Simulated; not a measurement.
# (ZnS)3(ZnSe)1 [0001] superlattice, started as wurtzite: phonon inputs changed, part 2 of 2

Wanted: the effect of changed and faulty phonon settings on (ZnS)3(ZnSe)1 [0001] superlattice, started as wurtzite.

DFT LDA, scalar-relativistic, plane waves, PAW.

So far. Step 2 (Modes at Γ): Before it was imposed, the acoustic sum rule was missed by 1.8e-4 eV/Å² and the charge sum rule by 0.029 e. Small misses are needed for a sound result but don't prove that mesh and cutoff are converged. The lowest optical mode is real, 49.1 cm⁻¹.

The structure was built from a prototype and need not be the compound's stable phase.

**3. Test: the unrelaxed cell**

The change under test: the unrelaxed cell. Away from rest the second derivatives are not those of a minimum. Against the base run the input also has a 2×2×1 q mesh, no Raman tensors, a 10×10×2 k mesh and a cap on SCF iterations.

The input, input.yaml:

```yaml
crystal:
  lattice:
    - [3.865, 0.0, 0.0]
    - [-1.9325, 3.34719, 0.0]
    - [0.0, 0.0, 12.665]
  atoms:
    - { symbol: S, position: [0.333333, 0.666667, 0.1875] }
    - { symbol: S, position: [0.666667, 0.333333, 0.4375] }
    - { symbol: S, position: [0.333333, 0.666667, 0.6875] }
    - { symbol: Se, position: [0.666667, 0.333333, 0.9375] }
    - { symbol: Zn, position: [0.333333, 0.666667, 0.0] }
    - { symbol: Zn, position: [0.666667, 0.333333, 0.25] }
    - { symbol: Zn, position: [0.333333, 0.666667, 0.5] }
    - { symbol: Zn, position: [0.666667, 0.333333, 0.75] }
kpoints:
  mp_grid: { grid: [10, 10, 2] }
hamiltonian:
  xc: lda
scf:
  occupations: { method: fixed }
  max_iter: 70
output:
  eigenvalues: true
phonons:
  method: dfpt
  dielectric: true
  rigid_motions: translations
  qmesh: [2, 2, 1]
  temperatures: { t_max: 1000, t_step: 50 }
  qpath:
    path:
      - [[0.0, 0.0, 0.0], [0.5, 0.0, 0.0], [0.33333333, 0.33333333, 0.0], [0.0, 0.0, 0.0], [0.0, 0.0, 0.5], [0.5, 0.0, 0.5], [0.33333333, 0.33333333, 0.5], [0.0, 0.0, 0.5]]
      - [[0.5, 0.0, 0.5], [0.5, 0.0, 0.0]]
      - [[0.33333333, 0.33333333, 0.5], [0.33333333, 0.33333333, 0.0]]
    npoints: 10
```

Run with:

```bash
$ dft run input.yaml --threads 4 --pin off --max-ram 14336MiB --backend cpu --events-out ev --progress --plain --runs-dir out
```

Numbers of over 12 decimals in the logs are rounded to 6 here.

Log:

```text
Warning: the atoms were moved onto the symmetric positions of the space group found under crystal.symmetry.tolerance 1.0e-5 (fractional; no operation is sought that the atoms, as they stand in a round, miss by more than twice it, and no atom is moved by as much as it), and the run uses the moved positions. Before a round's move an operation carried an atom to 3.87e-6 Å from where it should land, the largest such dist [...]
Warning: phonons: the dynamical matrix that this run interpolates holds no multipole term above the dipole-dipole one, and a site of this crystal is no centre of inversion, so its interpolated transverse optical and acoustic branches and sound speeds can stay off near Gamma, and the density of states and the thermodynamics with them. What a run solves at a wave vector of phonons.qpoints, Gamma apart, where the deck admits one, is free of this, and under fd what a larger phonons.supercell samples
[...]
Crystal: 8 atoms, lattice volume = 163.846 Å³
Basis set: ecut = 420 eV, 3235 PW (Γ), exchange–correlation on 54×54×180 points (8 copies of the dense FFT grid, shifted against one another)
Bands: 50, of which v1, the nominal top of the filled ones, is band 41 counted from 1 (40 counted from 0)
Symmetry: 6 space group operations
k-points: 62 of 200 (irreducible under 2 space group operations, time reversal used)
[...]
SCF iter   1: F=—  HF=-20982.884561 eV  |F-HF|=—  |Δ(HF+E_count)|=         —  Δρ=6.78e-3  dr2=7.18e-2  ethr=1.77e-3  ⟨swp⟩=4.7  Hψ=11262  notcnv=0  defer=365
[...]
SCF iter  13: F=-20982.861319 eV  HF=-20982.861319 eV  |F-HF|=1.46e-11  |Δ(HF+E_count)|=  3.27e-11  Δρ=1.12e-7  dr2=1.98e-11  ethr=1.00e-12  ⟨swp⟩=6.0  Hψ=14347  notcnv=0
SCF 1 converged in 13 iterations: F = -20982.861319 eV  dr2 = 1.98e-11
[...]
NSCF: frozen V_eff on 2 k-points
[...]
Bands: 42, of which v1, the nominal top of the filled ones, is band 41 counted from 1 (40 counted from 0)
k-points: 156 of 576 (irreducible under 2 space group operations, time reversal used)
[...]
Eigensolver: Dense (156 Hₖ)
SCF iter   1: F=—  HF=-20982.595870 eV  |F-HF|=—  |Δ(HF+E_count)|=         —  Δρ=6.02e-4  dr2=2.25e-4  ethr=1.00e-1
[...]
SCF iter   7: F=-20982.595753 eV  HF=-20982.595753 eV  |F-HF|=1.06e-10  |Δ(HF+E_count)|=   8.43e-9  Δρ=1.88e-6  dr2=7.95e-9  ethr=1.27e-10
SCF 1 converged in 7 iterations: F = -20982.595753 eV  dr2 = 7.95e-9
[...]
DFPT response loops at q = (0, -0.5, 0) (fractional): preconditioner auto → Resta (q_TF=auto, 2.431 Å⁻¹)  ε∞=6.0 (no band partly filled); β = 1.00, the filter's whole step (`scf.mixing.beta` (0.50) is not read by the response loops at its default; to damp them type it under 1.00, their step now; it binds the ground state too); Broyden in place of MSR1
SCF converged after 13 iterations
Free energy (F): -20982.861319 eV
[...]
Internal energy: -20982.861319 eV  (E = F + TS)
E sigma→0 (E₀):  -20982.861319 eV
Fermi energy:    5.837433 eV
[...]
--- Band table (eV; the first three rows and the last of 62) ---
  k-point 0: bands = [... 37 lower, 5.3704, 5.7013, 5.8374, 5.8374, 7.4858, 8.4593, 8.8915, 8.9507, ... 5 higher]
  k-point 1: bands = [... 37 lower, 5.5443, 5.5443, 5.7769, 5.7769, 8.4320, 8.4649, 8.6168, 8.6470, ... 5 higher]
  k-point 2: bands = [... 37 lower, 5.1173, 5.2383, 5.6159, 5.7373, 8.1139, 8.9828, 9.3507, 9.4676, ... 5 higher]
  k-point 61: bands = [... 37 lower, 3.8855, 3.8975, 4.4707, 4.5210, 9.7806, 9.9098, 10.5104, 10.6374, ... 5 higher]
[...]
ASR residual: 9.919e-5 → 0.000e0 eV/Å²; symmetrization residual: 3.427e-5 eV/Å²
[...]
ε∞ (high-frequency dielectric tensor):
        6.410521     0.000000     0.000000
       -0.000000     6.410521     0.000000
        0.000000     0.000000     6.494231
  ε⁰ (static dielectric tensor: ions relaxed, cell fixed):
        9.582727     0.000000     0.000000
        0.000000     9.582727    -0.000000
        0.000000    -0.000000    10.204065
  ε⁰ − ε∞ (ionic part):
        3.172206     0.000000     0.000000
        0.000000     3.172206    -0.000000
        0.000000    -0.000000     3.709834
[...]
Born effective charges Z* (e; rows j = field, columns β = displacement):
    site 0:
        -1.99219    0.00000   -0.00000
         0.00000   -1.99219    0.00000
        -0.00000    0.00000   -2.15711
    site 1:
        -1.97484   -0.00000   -0.00000
        -0.00000   -1.97484    0.00000
        -0.00000    0.00000   -2.15872
    site 2:
        -1.97937    0.00000   -0.00000
         0.00000   -1.97937   -0.00000
        -0.00000    0.00000   -2.15891
    site 3:
        -1.78879    0.00000   -0.00000
        -0.00000   -1.78879    0.00000
        -0.00000   -0.00000   -1.70000
    site 4:
         1.86072    0.00000    0.00000
         0.00000    1.86072   -0.00000
         0.00000   -0.00000    1.92231
    site 5:
         1.97276   -0.00000    0.00000
        -0.00000    1.97276    0.00000
         0.00000    0.00000    2.15528
    site 6:
         1.97328   -0.00000    0.00000
        -0.00000    1.97328   -0.00000
         0.00000    0.00000    2.14867
    site 7:
         1.92842    0.00000    0.00000
         0.00000    1.92842    0.00000
         0.00000   -0.00000    1.94848
  Z* charge neutrality: 3.350e-2 e pre-enforcement
  solved inside a basis spanned on kpoints, on 12×12×4 k-points, its susceptibility summed on 18×18×6: ε∞ is read to err by 4.7e-2, Z* by 2.9e-2 e (field_mesh: kpoints solves on kpoints); Z* is corrected for what the basis lacks
  optical modes at Γ without the LO–TO term, one row a degenerate level:
      ω (cm⁻¹)  modes    IR ((D/Å)²/amu)
         49.06      2             0.0148
         58.46      2             0.0005
         72.66      2             0.0039
        122.92      1             0.0349
        134.96      1             0.0454
        181.18      1             0.2939
        236.02      1            10.1770
[...]
optical modes at Γ + LO–TO along q̂ = [1.0000, 0.0000, 0.0000]:
      ω (cm⁻¹)  modes    IR ((D/Å)²/amu)
[...]
optical modes at Γ + LO–TO along q̂ = [0.0000, 1.0000, 0.0000]:
      ω (cm⁻¹)  modes    IR ((D/Å)²/amu)
[...]
optical modes at Γ + LO–TO along q̂ = [0.0000, 0.0000, 1.0000]:
      ω (cm⁻¹)  modes    IR ((D/Å)²/amu)
[...]
72.66      2             0.0039
        123.08      1             0.0108
        135.15      1             0.0140
        181.90      1             0.0590
        239.45      2             1.6312
        247.55      2            16.2738
        247.89      2             8.2388
        248.78      2             3.2329
        251.64      1             0.8551
        305.25      1             0.0680
        308.70      1             2.1007
        310.84      1            13.7046
--- Phonons (arbitrary-q DFPT): 2 irreducible q on the 2×2×1 mesh ---
  q = [0.0000, 0.0000, 0.0000] (star 1, of the zone-centre solve; hermiticity 1.38e-6, symmetrization 3.09e-6): -0.00 -0.00 0.00 49.06 49.06 58.46 58.46 72.66 72.66 122.92 134.96 181.18 236.02 239.45 239.45 247.55 247.55 247.89 247.89 248.78 248.78 265.88 305.27 309.00
  q = [0.0000, -0.5000, 0.0000] (star 3, 24 solved perturbations on 62 of 200 k-point pairs; hermiticity 1.62e-6, symmetrization 9.43e-14): 58.61 76.54 79.78 80.74 88.89 94.50 94.90 106.05 167.19 179.61 181.16 200.22 228.62 242.58 245.08 257.71 262.41 265.48 267.11 273.13 278.85 292.48 294.50 301.77
  sum rule: each row above includes the acoustic sum rule's correction from the zone centre's row sums; it moved no ω² by more than (0.64 cm⁻¹)²
  mesh force constants: q→R imaginary residual 1.44e-17; ASR residual 9.919e-5 → 0.000e0 eV/Å²; symmetrization residual 7.105e-15 eV/Å²
  interpolated dispersion: 94 rows × 24 modes
  density of states and harmonic sums: on the 18×18×5 q-mesh, interpolated from the force constants of a 2×2×1 supercell (with the dipole–dipole term)
  largest difference from the sums on the solved wave vectors: F 1.33e-1 eV, S 1.97e-4 and C_V 6.44e-5 eV/K
  zero-point energy: 0.279278 eV/cell   skipped modes (ω ≤ 0): 3   left out of the sums: 7.72e-5 of the cell's modes: C_V's classical limit lies that fraction below 3 k_B per atom; for a crystal, a wire or a layer, F and S can be off by more, and a phonons.interpolated_qmesh denser along its periods is the remedy for the sampling
```

The job ended after 8.4 min (4 threads of AMD EPYC 9R14 (Zen 4), shared host; peak memory 2.7 GiB).

The run finished. A setting was moved off its sound value on purpose, so it serves as a test and not as the result.

The fault put into the input: phonons at the unrelaxed input cell.

**4. Test: a typed displacement of 0.03 Å**

The change under test: a typed displacement of 0.03 Å. A short step drowns in force noise and a long one picks up anharmonic terms. Against the base run the input also has finite displacements, to which this key belongs, in place of linear response, in the unit cell, no field response and no Raman tensors.

The input, input.yaml:

```yaml
crystal:
  lattice:
    - [3.7850144874, 0.0, 0.0]
    - [-1.8925072437, 3.2779186997, 0.0]
    - [0.0, 0.0, 12.4501404552]
  atoms:
    - { symbol: S, position: [0.3333333333, 0.6666666667, 0.1928111904] }
    - { symbol: S, position: [0.6666666667, 0.3333333333, 0.4375898878] }
    - { symbol: S, position: [0.3333333333, 0.6666666667, 0.6824964697] }
    - { symbol: Se, position: [0.6666666667, 0.3333333333, 0.9356231008] }
    - { symbol: Zn, position: [0.3333333333, 0.6666666667, 0.0090710782] }
    - { symbol: Zn, position: [0.6666666667, 0.3333333333, 0.2527876509] }
    - { symbol: Zn, position: [0.3333333333, 0.6666666667, 0.4976669959] }
    - { symbol: Zn, position: [0.6666666667, 0.3333333333, 0.7419536262] }
kpoints:
  mp_grid: { grid: [9, 9, 2] }
hamiltonian:
  xc: lda
scf:
  occupations: { method: fixed }
output:
  eigenvalues: true
phonons:
  method: fd
  supercell: [1, 1, 1]
  amplitude: 0.03
```

Log:

```text
[...]
Crystal: 8 atoms, lattice volume = 154.469 Å³
Basis set: ecut = 420 eV, 3041 PW (Γ)
Bands: 50, of which v1, the nominal top of the filled ones, is band 41 counted from 1 (40 counted from 0)
Symmetry: 6 space group operations
k-points: 24 of 162 (time reversal used)
[...]
SCF iter   1: F=—  HF=-20983.085069 eV  |F-HF|=—  |Δ(HF+E_count)|=         —  Δρ=6.66e-3  dr2=5.76e-2  ethr=1.77e-3  ⟨swp⟩=4.5  Hψ=4364  notcnv=0  defer=140
[...]
SCF iter  10: F=-20983.065597 eV  HF=-20983.065597 eV  |F-HF|=7.64e-11  |Δ(HF+E_count)|=  7.64e-11  Δρ=5.09e-7  dr2=4.93e-10  ethr=1.22e-12  ⟨swp⟩=12.0  Hψ=6875  notcnv=0
SCF 1 converged in 10 iterations: F = -20983.065597 eV  dr2 = 4.93e-10
[...]
Symmetry: 2 space group operations
k-points: 50 of 162 (time reversal used)
[...]
iter 1 solved again at ethr=1.35e-6 eV; its pass at ethr=3.10e-3 eV (dr2=1.10e-3 eV) is discarded
[...]
SCF iter  10: F=-20983.061986 eV  HF=-20983.061986 eV  |F-HF|=1.46e-11  |Δ(HF+E_count)|=  1.46e-11  Δρ=1.16e-7  dr2=3.41e-11  ethr=1.00e-12  ⟨swp⟩=5.1  Hψ=9148  notcnv=0
SCF 2 converged in 10 iterations: F = -20983.061986 eV  dr2 = 3.41e-11
[...]
SCF iter   7: F=-20983.061961 eV  HF=-20983.061961 eV  |F-HF|=1.46e-11  |Δ(HF+E_count)|=  1.93e-10  Δρ=2.97e-7  dr2=9.07e-11  ethr=1.00e-12  ⟨swp⟩=4.8  Hψ=9686  notcnv=0
SCF 3 converged in 7 iterations: F = -20983.061961 eV  dr2 = 9.07e-11
[...]
SCF iter  10: F=-20983.061777 eV  HF=-20983.061777 eV  |F-HF|=3.64e-12  |Δ(HF+E_count)|=  7.28e-12  Δρ=1.01e-7  dr2=2.35e-11  ethr=1.00e-12  ⟨swp⟩=4.1  Hψ=8854  notcnv=0
SCF 4 converged in 10 iterations: F = -20983.061777 eV  dr2 = 2.35e-11
[...]
SCF iter   8: F=-20983.061982 eV  HF=-20983.061982 eV  |F-HF|=1.09e-11  |Δ(HF+E_count)|=  1.35e-10  Δρ=8.77e-8  dr2=1.41e-11  ethr=1.00e-12  ⟨swp⟩=3.1  Hψ=10121  notcnv=0
SCF 5 converged in 8 iterations: F = -20983.061982 eV  dr2 = 1.41e-11
[...]
SCF iter  10: F=-20983.062402 eV  HF=-20983.062402 eV  |F-HF|=7.28e-12  |Δ(HF+E_count)|=  6.55e-11  Δρ=1.63e-7  dr2=6.98e-11  ethr=1.00e-12  ⟨swp⟩=3.0  Hψ=10581  notcnv=0
SCF 6 converged in 10 iterations: F = -20983.062402 eV  dr2 = 6.98e-11
[...]
SCF iter   7: F=-20983.062405 eV  HF=-20983.062405 eV  |F-HF|=2.18e-11  |Δ(HF+E_count)|=  5.89e-10  Δρ=3.10e-7  dr2=8.58e-11  ethr=1.00e-12  ⟨swp⟩=3.2  Hψ=10709  notcnv=0
SCF 7 converged in 7 iterations: F = -20983.062405 eV  dr2 = 8.58e-11
[...]
SCF iter  10: F=-20983.061789 eV  HF=-20983.061789 eV  |F-HF|=0.00e0  |Δ(HF+E_count)|=  1.46e-11  Δρ=9.75e-8  dr2=2.15e-11  ethr=1.00e-12  ⟨swp⟩=4.1  Hψ=8868  notcnv=0
SCF 8 converged in 10 iterations: F = -20983.061789 eV  dr2 = 2.15e-11
[...]
SCF iter   8: F=-20983.061990 eV  HF=-20983.061990 eV  |F-HF|=1.46e-11  |Δ(HF+E_count)|=  1.46e-10  Δρ=1.01e-7  dr2=1.41e-11  ethr=1.00e-12  ⟨swp⟩=3.2  Hψ=10273  notcnv=0
SCF 9 converged in 8 iterations: F = -20983.061990 eV  dr2 = 1.41e-11
[...]
SCF iter  10: F=-20983.062492 eV  HF=-20983.062492 eV  |F-HF|=1.46e-11  |Δ(HF+E_count)|=  1.27e-10  Δρ=1.67e-7  dr2=6.61e-11  ethr=1.00e-12  ⟨swp⟩=3.0  Hψ=10278  notcnv=0
SCF 10 converged in 10 iterations: F = -20983.062492 eV  dr2 = 6.61e-11
[...]
SCF iter   7: F=-20983.062303 eV  HF=-20983.062303 eV  |F-HF|=1.46e-11  |Δ(HF+E_count)|=  6.15e-10  Δρ=3.06e-7  dr2=9.38e-11  ethr=1.00e-12  ⟨swp⟩=3.0  Hψ=10697  notcnv=0
SCF 11 converged in 7 iterations: F = -20983.062303 eV  dr2 = 9.38e-11
[...]
SCF iter   9: F=-20983.061912 eV  HF=-20983.061912 eV  |F-HF|=3.64e-12  |Δ(HF+E_count)|=  3.75e-10  Δρ=1.26e-7  dr2=3.38e-11  ethr=1.00e-12  ⟨swp⟩=3.1  Hψ=10615  notcnv=0
SCF 12 converged in 9 iterations: F = -20983.061912 eV  dr2 = 3.38e-11
[...]
SCF iter   8: F=-20983.061897 eV  HF=-20983.061897 eV  |F-HF|=7.28e-12  |Δ(HF+E_count)|=  1.24e-10  Δρ=5.11e-8  dr2=4.11e-12  ethr=1.00e-12  ⟨swp⟩=3.2  Hψ=9916  notcnv=0
SCF 13 converged in 8 iterations: F = -20983.061897 eV  dr2 = 4.11e-12
[...]
SCF iter  10: F=-20983.062563 eV  HF=-20983.062563 eV  |F-HF|=0.00e0  |Δ(HF+E_count)|=  1.82e-11  Δρ=1.72e-7  dr2=6.05e-11  ethr=1.00e-12  ⟨swp⟩=5.2  Hψ=9130  notcnv=0
SCF 14 converged in 10 iterations: F = -20983.062563 eV  dr2 = 6.05e-11
[...]
SCF iter   7: F=-20983.062367 eV  HF=-20983.062367 eV  |F-HF|=1.09e-11  |Δ(HF+E_count)|=  5.89e-10  Δρ=3.09e-7  dr2=9.73e-11  ethr=1.00e-12  ⟨swp⟩=3.2  Hψ=10723  notcnv=0
SCF 15 converged in 7 iterations: F = -20983.062367 eV  dr2 = 9.73e-11
[...]
SCF iter   9: F=-20983.061628 eV  HF=-20983.061628 eV  |F-HF|=0.00e0  |Δ(HF+E_count)|=  1.82e-10  Δρ=1.91e-7  dr2=7.68e-11  ethr=1.00e-12  ⟨swp⟩=3.4  Hψ=10443  notcnv=0
SCF 16 converged in 9 iterations: F = -20983.061628 eV  dr2 = 7.68e-11
[...]
SCF iter   7: F=-20983.061646 eV  HF=-20983.061646 eV  |F-HF|=1.42e-10  |Δ(HF+E_count)|=  7.28e-11  Δρ=2.80e-7  dr2=9.68e-11  ethr=1.00e-12  ⟨swp⟩=3.2  Hψ=10740  notcnv=0
SCF 17 converged in 7 iterations: F = -20983.061646 eV  dr2 = 9.68e-11
SCF converged after 10 iterations
Free energy (F): -20983.065597 eV
[...]
Internal energy: -20983.065597 eV  (E = F + TS)
E sigma→0 (E₀):  -20983.065597 eV
Fermi energy:    6.888515 eV
[...]
--- Forces (eV/Å), atoms counted from 1 ---
  atom   1  S      0.00000000    -0.00000000    -0.00005727
  atom   2  S      0.00000000     0.00000000     0.00006549
  atom   3  S      0.00000000    -0.00000000     0.00011516
  atom   4  Se     0.00000000     0.00000000     0.00005011
  atom   5  Zn     0.00000000    -0.00000000     0.00003908
  atom   6  Zn     0.00000000     0.00000000    -0.00011755
  atom   7  Zn     0.00000000    -0.00000000    -0.00007081
  atom   8  Zn     0.00000000     0.00000000    -0.00006922
  max |Σ_I F_I| component: 4.50e-5 eV/Å
--- Band table (eV; the first three rows and the last of 24) ---
  k-point 0: bands = [... 37 lower, 6.1438, 6.4586, 6.8885, 6.8885, 8.5153, 9.3271, 9.7471, 10.1735, ... 5 higher]
  k-point 1: bands = [... 37 lower, 6.2290, 6.2290, 6.8681, 6.8681, 9.3635, 9.3863, 9.4698, 9.9380, ... 5 higher]
  k-point 2: bands = [... 37 lower, 5.9890, 6.0273, 6.3522, 6.7327, 9.2269, 9.9404, 10.3219, 10.8122, ... 5 higher]
  k-point 23: bands = [... 37 lower, 4.4406, 4.4795, 4.5119, 4.7893, 10.9704, 11.0991, 11.4582, 11.5337, ... 5 higher]
--- Phonons: 16 displaced members + reference (amplitude 0.03 Å, Σ member SCF iterations 137) ---
  symmetry images taken by strict's conditions (phonons.symmetry_images: auto; settled by no image being taken that strict refuses); asymmetry of the core-correction force 2.6e-7 eV/Å at the most on a site, 1.7e-6 eV/Å summed over every site of the supercell
  ASR residual: 7.000e-4 → 0.000e0 eV/Å²; symmetrization residual: 3.788e-4 eV/Å²
  largest component of a force at the reference: 1.2e-4 eV/Å
[...]
```

The job ended after 81 s (4 threads; peak memory 0.77 GiB).

This step gave:

```yaml
sum_rule_residual_before_enforcement: 7.00e-4 eV/Å²
lowest_optical_zone_centre_mode: 49.01 cm⁻¹
```

Without the LO-TO term. Patterns of degenerate modes are one choice out of their space. The modes at Γ (shares of kinetic energy by element, %):

```csv
mode,frequency (cm⁻¹),symmetry,S %,Se %,Zn %
1,0.0,acoustic,22,18,60
2,0.0,acoustic,22,18,60
3,0.0,acoustic,22,18,60
4,49.0,E,12,31,57
5,49.0,E,12,31,57
6,56.1,E,28,1,71
7,56.1,E,28,1,71
8,67.5,E,25,2,73
9,67.5,E,25,2,73
10,133.8,A1,11,26,64
11,144.1,A1,21,0,79
12,195.9,A1,4,1,95
13,233.7,E,0,47,53
14,233.7,E,0,47,53
15,237.2,A1,4,51,45
16,284.4,E,69,0,31
17,284.4,E,69,0,31
18,286.8,E,71,0,29
19,286.8,E,71,0,29
20,289.6,E,73,0,27
21,289.6,E,73,0,27
22,301.8,A1,70,4,26
23,342.4,A1,83,0,17
24,345.8,A1,86,0,14
```

With finite displacements and a typed displacement of 0.03 Å in place of linear response, the modes at Γ move by up to 0.3 cm⁻¹.

**5. Outcome**

```
highest optical mode at the zone centre (no LO-TO term), base                           : 346 cm⁻¹
lowest optical zone-centre mode, base                                                   : 49.1 cm⁻¹
highest optical mode at the zone centre (no LO-TO term), a typed displacement of 0.03 Å : 346 cm⁻¹
lowest optical zone-centre mode, a typed displacement of 0.03 Å                         : 49.0 cm⁻¹
```

**Reading.** Of the tests that ran, the largest move (40.6 cm⁻¹) comes with the unrelaxed cell. With the unrelaxed cell the modes at Γ move by up to 40.6 cm⁻¹, and the result is not to be trusted. With finite displacements and a typed displacement of 0.03 Å in place of linear response, the modes at Γ move by up to 0.3 cm⁻¹. With the field response the log warns that the k mesh is coarse for the force constants too, so the frequencies may not be converged. The starting cell was built on a prototype and not taken from a measurement, so the phase need not exist. These are harmonic frequencies at zero temperature: anharmonic shifts, linewidths and thermal expansion are left out.

[Logs are printed without paths, hosts, clocks, repeated set-up lines and the standing remarks that a program may print on its own settings, such as how far it seeks lower states.]

[Hosts, paths, dates, database ids (printed as entryN), source tags and the programs' standing remarks are cut or masked in the printed files.]
